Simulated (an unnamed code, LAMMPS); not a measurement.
# How settings change the result for glassy 57SiO2-27Al2O3-16BaO (mol %) (149 atoms), part 2 of 3

One fixed geometry of glassy 57SiO2-27Al2O3-16BaO (mol %) (149 atoms) is solved on a ladder of settings. A setting counts as converged where the r.m.s. difference of forces stays under 1 % of the r.m.s. force.

unnamed code; Kohn-Sham DFT, PBE, PAW (set soft_2), plane waves.

The cell: 25 Si, 24 Al, 7 Ba and 93 O. The quench rate of 25 K/ps far exceeds what a furnace or splat quench reaches. The starting topology of bonds comes from the classical model. Only the Γ point is sampled in the main run, in a cell whose shortest periodic width is 12 Å. Spin–orbit coupling is left out.

So far. Step 4 (Cutoff 500 eV): Forces differ from the reference by 0.60 meV/Å r.m.s., 0.049 % of their size, well within a tolerance of 1 %; the energy by -3.2 meV/atom. Step 5 (Functional RPBE): Forces differ from the reference by 55 meV/Å r.m.s., 4.5 % of their size; the pressure by +3.7 GPa and the gap by +0.16 eV.

## 6. Functional revPBE

This functional strengthens the gradient correction of exchange, which tends to weaken binding against PBE.

This step: Kohn-Sham DFT, revPBE, PAW (set soft_2), plane waves (unnamed code).

input.yaml

```yaml
crystal:
  lattice:
    - [12.2866, 0.0, 0.0]
    - [0.0, 12.2866, 0.0]
    - [0.0, 0.0, 12.2866]
  atoms:
    [... the 149 atom lines of step 3 ...]
kpoints:
  mp_grid: { grid: [1, 1, 1] }
hamiltonian:
  xc: revpbe
scf:
  occupations: { method: fermi_dirac, width: 0.025 }
output:
  forces: true
  stress: true
  populations: true
  dos:
    method: { smearing: { sigma: 0.08 } }
    de: 0.1
    projected: { site_lists: { Al: [Al], Ba: [Ba], O: [O], Si: [Si] } }
  eigenvalues: true
```

On the command line:

```sh
$ dft run input.yaml --threads 4 --pin off --max-ram 8192MiB --backend cpu --events-out ev --progress --plain --runs-dir out
```

Numbers of over 12 decimals in the logs are rounded to 6 here.

The log of the run:

```text
[...]
Crystal: 149 atoms, lattice volume = 1854.792 Å³
Basis set: ecut = 420 eV, 36257 PW (Γ), exchange–correlation on 180×180×180 points (8 copies of the dense FFT grid, shifted against one another)
Bands: 549, of which v1, the nominal top of the filled ones, is band 400 counted from 1 (399 counted from 0)
Symmetry: 1 space group operations
[...]
k-points: 1
[...]
SCF iter   1: F=—  HF=-123656.199078 eV  |F-HF|=—  |Δ(HF+E_count)|=         —  Δρ=3.85e-3  dr2=3.15e-1  ethr=1.77e-3  ⟨swp⟩=6.0  Hψ=2593  notcnv=0  defer=126
[...]
SCF iter   9: F=—  HF=-123656.188681 eV  |F-HF|=—  |Δ(HF+E_count)|=   1.13e-6  Δρ=3.23e-6  dr2=1.70e-7  ethr=9.40e-11  ⟨swp⟩=2.0  Hψ=733  notcnv=0  defer=144
SCF iter  10: F=-123656.188681 eV  HF=-123656.188681 eV  |F-HF|=1.79e-8  |Δ(HF+E_count)|=   7.33e-8  Δρ=1.11e-6  dr2=2.32e-8  ethr=1.25e-11  ⟨swp⟩=20.0  Hψ=4081  notcnv=0
SCF 1 converged in 10 iterations: F = -123656.188681 eV  dr2 = 2.32e-8
[...]
SCF converged after 10 iterations
Free energy (F): -123656.188681 eV
[...]
Internal energy: -123656.188681 eV  (E = F + TS)
E sigma→0 (E₀):  -123656.188681 eV
Fermi energy:    7.555200 eV
[...]
Σ components = -123656.188681   (vs F -123656.188681, Δ=0.00e0)
--- Forces (eV/Å), atoms counted from 1 ---
  atom   1  Si    -2.02591818    -1.14407068    -0.81278391
  atom   2  Si    -1.13103048    -1.71825623     0.98149399
  atom   3  Si     1.81357499    -0.91902457     2.64802114
  atom   4  Si     2.18682577     0.78562585     1.75264007
[...]
atom 149  O     -0.69624800    -1.33712651    -0.25715370
  max |Σ_I F_I| component: 5.85e-5 eV/Å
--- Stress (GPa, compression-positive) ---
        9.737370      -0.666948       0.586484
       -0.666946      10.548598       0.651004
        0.586470       0.651003       9.617798
  P = ⅓ Tr σ = 9.9679 GPa (99.679 kbar)
--- Band table (eV) ---
[...]
--- Löwdin populations: 149 sites ---
  site symbol       q [e]
     0     Si      2.2701
     1     Si      2.2751
     2     Si      2.2609
[...]
148      O      6.7917
  spilling = 0.011693 (of n_electrons = 800.000000)
```

Run time: 29 s. Hardware: 4 threads of INTEL XEON PLATINUM 8581C at 2.30GHz (Emerald Rapids), shared host; peak memory 3 GiB.

Forces differ from the reference by 41 meV/Å r.m.s., 3.4 % of their size; the pressure by +2.8 GPa and the gap by +0.13 eV.

## 7. K-mesh 2×2×2

A denser mesh tests the sampling of the Brillouin zone.

This step: Kohn-Sham DFT, PBE, PAW (set soft_2), plane waves (unnamed code).

input.yaml: that of step 6 with these lines changed.

```diff
@@ -8,5 +8,5 @@
 kpoints:
-  mp_grid: { grid: [1, 1, 1] }
+  mp_grid: { grid: [2, 2, 2] }
 hamiltonian:
-  xc: revpbe
+  xc: pbe
 scf:
```

The log of the run:

```text
[...]
Crystal: 149 atoms, lattice volume = 1854.792 Å³
Basis set: ecut = 420 eV, 36257 PW (Γ), exchange–correlation on 180×180×180 points (8 copies of the dense FFT grid, shifted against one another)
Bands: 549, of which v1, the nominal top of the filled ones, is band 400 counted from 1 (399 counted from 0)
Symmetry: 1 space group operations
[...]
k-points: 8
[...]
SCF iter   1: F=—  HF=-123387.698455 eV  |F-HF|=—  |Δ(HF+E_count)|=         —  Δρ=2.32e-3  dr2=1.26e-1  ethr=1.77e-3  ⟨swp⟩=6.0  Hψ=20075  notcnv=0  defer=997
[...]
SCF iter   8: F=—  HF=-123387.709268 eV  |F-HF|=—  |Δ(HF+E_count)|=   2.01e-6  Δρ=8.29e-6  dr2=1.08e-6  ethr=3.32e-10  ⟨swp⟩=2.0  Hψ=6370  notcnv=0  defer=1142
SCF iter   9: F=-123387.709268 eV  HF=-123387.709268 eV  |F-HF|=2.99e-8  |Δ(HF+E_count)|=   8.85e-8  Δρ=1.71e-6  dr2=5.43e-8  ethr=1.25e-11  ⟨swp⟩=19.1  Hψ=34515  notcnv=0
SCF 1 converged in 9 iterations: F = -123387.709268 eV  dr2 = 5.43e-8
[...]
SCF converged after 9 iterations
Free energy (F): -123387.709268 eV
[...]
Internal energy: -123387.709268 eV  (E = F + TS)
E sigma→0 (E₀):  -123387.709268 eV
Fermi energy:    7.376112 eV
[...]
Σ components = -123387.709268   (vs F -123387.709268, Δ=0.00e0)
--- Forces (eV/Å), atoms counted from 1 ---
  atom   1  Si    -1.96574891    -1.15794395    -0.80787636
  atom   2  Si    -1.10889161    -1.70120521     0.97629437
  atom   3  Si     1.77841599    -0.92099594     2.62660067
  atom   4  Si     2.17774854     0.77478581     1.72303582
[...]
atom 149  O     -0.69918720    -1.29033304    -0.21821996
  max |Σ_I F_I| component: 5.86e-5 eV/Å
--- Stress (GPa, compression-positive) ---
        6.944585      -0.648478       0.585345
       -0.648477       7.790391       0.637373
        0.585335       0.637374       6.854820
  P = ⅓ Tr σ = 7.1966 GPa (71.966 kbar)
--- Band table (eV; the first three rows and the last of 8) ---
[...]
--- Löwdin populations: 149 sites ---
  site symbol       q [e]
     0     Si      2.2831
     1     Si      2.2887
     2     Si      2.2732
[...]
148      O      6.7830
  spilling = 0.011746 (of n_electrons = 800.000000)
```

Wall time 5.4 min (4 threads); peak memory 7.2 GiB.

The program notes that it cut back its work space to fit the memory limit.

Forces differ from the reference by 1.7 meV/Å r.m.s., 0.14 % of their size, well within a tolerance of 1 %; the energy by -0.4 meV/atom. It took 5.4 min and 9 cycles; the reference's time can't be set against it, since the two runs asked for unlike analyses.

## 8. Accuracy high

The program's preset is set to high. The cutoff stays at 420 eV, so this doesn't test the plane-wave basis.

input.yaml: that of step 7 with these lines changed.

```diff
@@ -8,3 +8,3 @@
 kpoints:
-  mp_grid: { grid: [2, 2, 2] }
+  mp_grid: { grid: [1, 1, 1] }
 hamiltonian:
@@ -22 +22,2 @@
   eigenvalues: true
+accuracy: high
```

The log of the run:

```text
[...]
Crystal: 149 atoms, lattice volume = 1854.792 Å³
Basis set: ecut = 420 eV, 36257 PW (Γ), exchange–correlation on 192×192×192 points (8 copies of the dense FFT grid, shifted against one another)
Bands: 549, of which v1, the nominal top of the filled ones, is band 400 counted from 1 (399 counted from 0)
Symmetry: 1 space group operations
[...]
k-points: 1
[...]
SCF iter   1: F=—  HF=-123387.640511 eV  |F-HF|=—  |Δ(HF+E_count)|=         —  Δρ=2.29e-3  dr2=1.24e-1  ethr=1.77e-3  ⟨swp⟩=6.0  Hψ=2594  notcnv=0  defer=125
[...]
SCF iter  10: F=—  HF=-123387.649661 eV  |F-HF|=—  |Δ(HF+E_count)|=   4.51e-8  Δρ=1.13e-6  dr2=1.93e-8  ethr=5.82e-12  ⟨swp⟩=2.0  Hψ=800  notcnv=0
SCF iter  11: F=-123387.649661 eV  HF=-123387.649661 eV  |F-HF|=8.44e-10  |Δ(HF+E_count)|=   1.03e-9  Δρ=2.49e-7  dr2=1.18e-9  ethr=1.00e-12  ⟨swp⟩=3.0  Hψ=1905  notcnv=0
SCF 1 converged in 11 iterations: F = -123387.649661 eV  dr2 = 1.18e-9
[...]
SCF converged after 11 iterations
Free energy (F): -123387.649661 eV
[...]
Internal energy: -123387.649661 eV  (E = F + TS)
E sigma→0 (E₀):  -123387.649661 eV
Fermi energy:    7.350918 eV
[...]
Σ components = -123387.649661   (vs F -123387.649661, Δ=0.00e0)
--- Forces (eV/Å), atoms counted from 1 ---
  atom   1  Si    -1.96833241    -1.15767094    -0.80849075
  atom   2  Si    -1.11371191    -1.69961397     0.97729997
  atom   3  Si     1.77923818    -0.91848279     2.62800831
  atom   4  Si     2.17685200     0.77293085     1.72162092
[...]
atom 149  O     -0.69970120    -1.29092658    -0.21654250
  max |Σ_I F_I| component: 1.42e-5 eV/Å
--- Stress (GPa, compression-positive) ---
        6.934606      -0.647436       0.585572
       -0.647435       7.788273       0.638718
        0.585562       0.638719       6.844478
  P = ⅓ Tr σ = 7.1891 GPa (71.891 kbar)
--- Band table (eV) ---
[...]
--- Löwdin populations: 149 sites ---
  site symbol       q [e]
     0     Si      2.2831
     1     Si      2.2886
     2     Si      2.2728
[...]
148      O      6.7830
  spilling = 0.011750 (of n_electrons = 800.000000)
```

Wall time 34 s (4 threads); peak memory 3.1 GiB; 2.1 min of CPU time.

Forces differ from the reference by 0.01 meV/Å r.m.s., 9.0e-4 % of their size, well within a tolerance of 1 %.

## 9. Support functions medium

With localised support functions most steps grow linearly with size, though the diagonalisation grows faster unless the density matrix is cut; this run measures error and cost at this size. Besides, the program derives a nominal cutoff of 464 eV for this run, against the reference's 420.

This step: Kohn-Sham DFT, PBE, PAW (set soft_2), localised support functions (medium) (unnamed code).

input.yaml, the sections that differ from step 8:

```yaml
scf:
  occupations: { method: fermi_dirac, width: 0.025 }
  eigensolver: { kind: { support_functions: { accuracy: medium } } }
  max_iter: 150
output:
  forces: true
  stress: true
  populations: true
  dos:
    method: { smearing: { sigma: 0.1 } }
    de: 0.1
    projected: { site_lists: { Al: [Al], Ba: [Ba], O: [O], Si: [Si] } }
  eigenvalues: true
# crystal, kpoints, hamiltonian: as in step 8
# accuracy: removed
```

The log of the run:

```text
Warning: scf.eigensolver.kind.support_functions: disabling space-group detection — the functions' gradient is summed over unrotated k-points, so no spatial operation reduces the k-mesh or symmetrises the density; time reversal is kept, so that k and −k are solved as one point where they differ and the mesh holds both, and exact exchange and, on two spinor components, a DFT+U term hold to it where the run has them: [...]
Warning: basis.ecutwfc = 464 eV, auto-derived: no grid that the accuracy of the support functions lays serves the files at the lower one that their records recommend; a deck with other species or settings can derive another value
settings of this run that can trade accuracy for cost: scf.eigensolver.kind.support_functions [...]
[...]
Crystal: 149 atoms, lattice volume = 1854.792 Å³
Basis set: ecut = 464 eV, 42115 PW (Γ), exchange–correlation on 180×180×180 points (8 copies of the dense FFT grid, shifted against one another)
Bands: 480, of which v1, the nominal top of the filled ones, is band 400 counted from 1 (399 counted from 0)
Symmetry: 1 space group operations
k-points: 1
[...]
SCF iter   1: F=—  HF=-123372.309877 eV  |F-HF|=—  |Δ(HF+E_count)|=         —  Δρ=1.15e-1  dr2=2.66e2  ethr=1.00e-1
[...]
SCF iter  14: F=—  HF=-123388.274181 eV  |F-HF|=—  |Δ(HF+E_count)|=   3.29e-3  Δρ=8.12e-6  dr2=1.74e-6  ethr=7.68e-10  κ⁻¹=5.4e-6(r=7)
SCF iter  15: F=-123388.276876 eV  HF=-123388.276876 eV  |F-HF|=1.17e-7  |Δ(HF+E_count)|=   2.69e-3  Δρ=4.29e-6  dr2=4.07e-7  ethr=2.17e-10
SCF 1 converged in 15 iterations: F = -123388.348244 eV  dr2 = 4.07e-7
[...]
output.dos: on the support functions the solved levels are converged up to 5.103 eV from the Fermi level, so that the curves end at 4.480 eV, below the run's highest bands: a larger scf.n_extra_bands or scf.max_iter (beside forces or a stress its default or more) can extend them
SCF converged after 15 iterations
Stability not checked: this state was not tested for a lower state beside it, because the mixer in use, unlike msr1, does not test its closes by its own steps (another_mixer; see scf.mixing.algorithm and scf.lower_state_search)
Free energy (F): -123388.348244 eV
[...]
Internal energy: -123388.348244 eV  (E = F + TS)
E sigma→0 (E₀):  -123388.348244 eV
Fermi energy:    7.351292 eV
[...]
Σ components = -123388.348244   (vs F -123388.348244, Δ=0.00e0)
--- Forces (eV/Å), atoms counted from 1 ---
  atom   1  Si    -1.96948999    -1.15779323    -0.80931810
  atom   2  Si    -1.11382010    -1.70110381     0.97675303
  atom   3  Si     1.77887477    -0.91652094     2.62955126
  atom   4  Si     2.17734123     0.77192174     1.72073357
[...]
atom 149  O     -0.69977712    -1.29033122    -0.21633970
  max |Σ_I F_I| component: 9.27e-3 eV/Å
--- Stress (GPa, compression-positive) ---
        6.945253      -0.646999       0.584563
       -0.646998       7.799185       0.639102
        0.584552       0.639102       6.857478
  P = ⅓ Tr σ = 7.2006 GPa (72.006 kbar)
--- Band table (eV) ---
[...]
--- Löwdin populations: 149 sites ---
  site symbol       q [e]
     0     Si      2.2836
     1     Si      2.2891
     2     Si      2.2734
[...]
148      O      6.7824
  spilling = 0.011785 (of n_electrons = 800.000000)
[...]
```

Run time: 3 min. Hardware: 4 threads; peak memory 4.7 GiB.

The program notes that the band table was not solved further than the SCF left it and it switched symmetry off.

Keys that differ from the reference: support_functions.accuracy = "medium" and scf.max_iter = 150.

Forces differ from the reference by 0.93 meV/Å r.m.s., 0.077 % of their size, well within a tolerance of 1 %; the energy by -4.7 meV/atom. It took 3 min and 15 cycles; the reference's time can't be set against it, since the two runs asked for unlike analyses. The two runs also began from different starting densities, which bears on cycles and time.

## 10. Support functions low

With localised support functions most steps grow linearly with size, though the diagonalisation grows faster unless the density matrix is cut; this run measures error and cost at this size.

This step: Kohn-Sham DFT, PBE, PAW (set soft_2), localised support functions (low) (unnamed code).

input.yaml, the sections that differ from step 9:

```yaml
scf:
  occupations: { method: fermi_dirac, width: 0.025 }
  eigensolver: { kind: { support_functions: { accuracy: low } } }
  max_iter: 150
output:
  forces: true
  stress: true
  populations: true
  dos:
    method: { smearing: { sigma: 0.15 } }
    de: 0.1
    projected: { site_lists: { Al: [Al], Ba: [Ba], O: [O], Si: [Si] } }
  eigenvalues: true
# crystal, kpoints, hamiltonian: as in step 9
```

The log of the run:

```text
[...]
Crystal: 149 atoms, lattice volume = 1854.792 Å³
Basis set: ecut = 420 eV, 36257 PW (Γ), exchange–correlation on 180×180×180 points (8 copies of the dense FFT grid, shifted against one another)
Bands: 480, of which v1, the nominal top of the filled ones, is band 400 counted from 1 (399 counted from 0)
Symmetry: 1 space group operations
k-points: 1
[...]
SCF iter   1: F=—  HF=-123372.302036 eV  |F-HF|=—  |Δ(HF+E_count)|=         —  Δρ=1.15e-1  dr2=2.66e2  ethr=1.00e-1
[...]
SCF iter  12: F=—  HF=-123388.261817 eV  |F-HF|=—  |Δ(HF+E_count)|=   5.21e-3  Δρ=2.75e-5  dr2=2.42e-5  ethr=2.24e-8  κ⁻¹=3.4e-6(r=7)
SCF iter  13: F=-123388.270365 eV  HF=-123388.270367 eV  |F-HF|=2.28e-6  |Δ(HF+E_count)|=   8.55e-3  Δρ=1.68e-5  dr2=6.17e-6  ethr=3.03e-9
SCF 1 converged in 13 iterations: F = -123388.347815 eV  dr2 = 6.17e-6
[...]
SCF converged after 13 iterations
[...]
Free energy (F): -123388.347815 eV
[...]
Internal energy: -123388.347815 eV  (E = F + TS)
E sigma→0 (E₀):  -123388.347815 eV
Fermi energy:    7.351479 eV
[...]
Σ components = -123388.347815   (vs F -123388.347815, Δ=0.00e0)
--- Forces (eV/Å), atoms counted from 1 ---
  atom   1  Si    -1.96945930    -1.15772434    -0.80912774
  atom   2  Si    -1.11478882    -1.70113804     0.97630283
  atom   3  Si     1.77907302    -0.91619539     2.62969539
  atom   4  Si     2.17704066     0.77182249     1.72067302
[...]
atom 149  O     -0.69976158    -1.29018355    -0.21631918
  max |Σ_I F_I| component: 1.13e-2 eV/Å
--- Stress (GPa, compression-positive) ---
        6.946343      -0.646941       0.584345
       -0.646941       7.800469       0.639307
        0.584334       0.639307       6.858778
  P = ⅓ Tr σ = 7.2019 GPa (72.019 kbar)
--- Band table (eV) ---
[...]
--- Löwdin populations: 149 sites ---
  site symbol       q [e]
     0     Si      2.2836
     1     Si      2.2891
     2     Si      2.2735
[...]
148      O      6.7824
  spilling = 0.011785 (of n_electrons = 800.000000)
[...]
```

Elapsed: 2.6 min, on 4 threads; peak memory 4.6 GiB; 10 min of CPU time.

Keys that differ from the reference: support_functions.accuracy = "low" and scf.max_iter = 150.

Forces differ from the reference by 0.96 meV/Å r.m.s., 0.079 % of their size, well within a tolerance of 1 %; the energy by -4.7 meV/atom. It took 2.6 min and 13 cycles; the reference's time can't be set against it, since the two runs asked for unlike analyses. The two runs also began from different starting densities, which bears on cycles and time.

## 11. Cutoff 250 eV

A lower cutoff means fewer plane waves; the question is what that does to the forces. It goes from 420 to 250 eV.

This step: Kohn-Sham DFT, PBE, PAW (set soft_2), plane waves (unnamed code).

input.yaml: that of step 10 with these lines changed.

```diff
@@ -13,4 +13,2 @@
   occupations: { method: fermi_dirac, width: 0.025 }
-  eigensolver: { kind: { support_functions: { accuracy: low } } }
-  max_iter: 150
 output:
@@ -24 +22,3 @@
   eigenvalues: true
+basis:
+  ecutwfc: "250 eV"
```

The log of the run:

```text
Warning: basis.ecutwfc = 250 eV is below the records' recommended 420 eV, and the density's cutoff is lower with it unless basis.ecutrho_ratio is high enough to keep the records' density cutoff: compare with a run at a higher cutoff
[...]
Crystal: 149 atoms, lattice volume = 1854.792 Å³
Basis set: ecut = 250 eV, 16663 PW (Γ), exchange–correlation on 128×128×128 points (8 copies of the dense FFT grid, shifted against one another)
Bands: 549, of which v1, the nominal top of the filled ones, is band 400 counted from 1 (399 counted from 0)
Symmetry: 1 space group operations
[...]
k-points: 1
[...]
SCF iter   1: F=—  HF=-123215.535956 eV  |F-HF|=—  |Δ(HF+E_count)|=         —  Δρ=5.22e-2  dr2=1.59e1  ethr=1.77e-3  ⟨swp⟩=6.0  Hψ=2447  notcnv=0  defer=104
[...]
SCF iter  11: F=-123212.140500 eV  HF=-123212.140500 eV  |F-HF|=8.73e-10  |Δ(HF+E_count)|=   8.91e-8  Δρ=9.73e-7  dr2=1.34e-8  ethr=1.25e-11  ⟨swp⟩=18.0  Hψ=3777  notcnv=0
SCF 1 converged in 11 iterations: F = -123212.140500 eV  dr2 = 1.34e-8
[...]
SCF converged after 11 iterations
Free energy (F): -123212.140500 eV
[...]
Internal energy: -123212.140500 eV  (E = F + TS)
E sigma→0 (E₀):  -123212.140500 eV
Fermi energy:    7.305899 eV
[...]
--- Forces (eV/Å), atoms counted from 1 ---
  atom   1  Si    -2.08135825    -0.96148806    -0.84382757
  atom   2  Si    -1.18980531    -1.60444933     0.87361605
  atom   3  Si     1.72005162    -0.94412396     2.51105256
  atom   4  Si     1.98646428     0.71936439     1.76464806
  atom   5  Si     1.01262802     1.02404587    -0.67780801
  atom   6  Si    -3.53126382    -0.90762682    -0.64024634
  atom   7  Si     0.55659124    -1.22730762     0.87596657
  atom   8  Si    -2.29415052    -1.68354469     1.76045718
  atom   9  Si     2.00753076    -1.20354052    -2.21997487
  atom  10  Si    -0.51601634     2.50543591    -1.84299374
  atom  11  Si    -0.26446056     2.42576684     0.00360624
  atom  12  Si    -2.41295760     0.91687969     0.54016192
  atom  13  Si     2.51202929     0.19596178     0.32774536
  atom  14  Si    -0.70808562    -0.43262029     0.44025592
[...]
atom 148  O      1.29482693    -3.13941313     0.42636727
  atom 149  O     -0.74904899    -1.55580815    -0.49440082
  max |Σ_I F_I| component: 1.42e-4 eV/Å
--- Stress (GPa, compression-positive) ---
        9.459934      -0.611058       0.725009
       -0.611056      10.329126       0.732846
        0.724997       0.732847       9.246763
  P = ⅓ Tr σ = 9.6786 GPa (96.786 kbar)
--- Band table (eV) ---
[...]
--- Löwdin populations: 149 sites ---
  site symbol       q [e]
     0     Si      2.2479
     1     Si      2.2541
     2     Si      2.2412
[...]
148      O      6.8142
  spilling = 0.010272 (of n_electrons = 800.000000)
```

Wall time 14 s (4 threads); peak memory 1.6 GiB.

The program notes that the cutoff lies under the one recommended for these potentials.

Forces differ from the reference by 143 meV/Å r.m.s., 12 % of their size, far over a tolerance of 1 %; the energy by +1178 meV/atom, the pressure by +2.5 GPa and the gap by -0.15 eV. The setting is coarser than the default on purpose.

(Part 2 of 3 ends here.)

[Logs are printed without paths, hosts, clocks, repeated set-up lines and the standing remarks that a program may print on its own settings, such as how far it seeks lower states.]

[Hosts, paths, dates, database ids (printed as entryN), source tags and the programs' standing remarks are cut or masked in the printed files.]
